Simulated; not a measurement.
System: Ca(100).

The cell holds 7 atoms: 7 Ca. Its edges and angles: a = 3.946 Å, b = 3.946 Å, c = 34.740 Å, α = 90.0°, β = 90.0°, γ = 90.0°. Vacuum lies along c.

```
Ca
1.0
     3.94566    0.00000    0.00000
     0.00000    3.94566    0.00000
     0.00000    0.00000   34.74000
Ca
7
Direct
  0.00000 0.00000 0.25907
  0.50000 0.50000 0.33938
  0.00000 0.00000 0.41969
  0.50000 0.50000 0.50000
  0.00000 0.00000 0.58031
  0.50000 0.50000 0.66062
  0.00000 0.00000 0.74093
```

Level of theory: plane-wave DFT, PBE, built-in PAW. Run with metal Ca, face 100, setting PBE, built-in PAW (420 eV).

Running mean over 2.79 Å of the planar mean; the ramp of the sawtooth is left out.

Question: Give the electron's electrostatic potential energy less the Fermi level against z at this level of theory.

In the vacuum the potential turns flat, and its height over the Fermi level, 2.78 eV, is the work function of the face beside that plateau.

Electron's electrostatic potential energy less the Fermi level against z:

```tsv
z (Å)	electron's electrostatic potential energy less the Fermi level (eV)
4	2.77
5	2.74
6	2.54
7	1.45
8	-1.84
9	-3.00
10	-2.88
11	-2.77
12	-2.78
13	-2.80
14	-2.81
15	-2.81
16	-2.81
17	-2.81
18	-2.81
19	-2.81
20	-2.81
21	-2.81
22	-2.80
23	-2.77
24	-2.79
25	-2.93
26	-2.93
27	-0.985
28	1.93
29	2.63
30	2.76
31	2.78
```

Measured cost of this study's runs, whether or not they are used above (Ca, 7 atoms, k-mesh 10×10×1), all on 2 threads of Arm Neoverse N1, shared host:

| run | level | cutoff | wall time |
| --- | --- | --- | --- |
| SCF | PBE | 420 eV | 99 s |
| SCF | LDA | 420 eV | 95 s |
| SCF | PBEsol | 420 eV | 98 s |
| SCF | RPBE | 420 eV | 94 s |
| SCF | r2SCAN | 500 eV | 3.1 min |
| SCF | PBE | 870 eV | 5 min |
| SCF | PBE | 925.2 eV | 6.2 min |
| SCF | LDA | 979.6 eV | 7.2 min |
| relaxation of atoms | PBE | 420 eV | 2.8 min |

[Logs are printed without paths, hosts, clocks, repeated set-up lines and the standing remarks that a program may print on its own settings, such as how far it seeks lower states.]

[Hosts, paths, dates, database ids (printed as entryN), source tags and the programs' standing remarks are cut or masked in the printed files.]

[Maps of the electrostatic potential energy from the program leave out the sawtooth potential of an applied field or a dipole correction, so their vacuum need not be flat; planar profiles and work functions include it.]
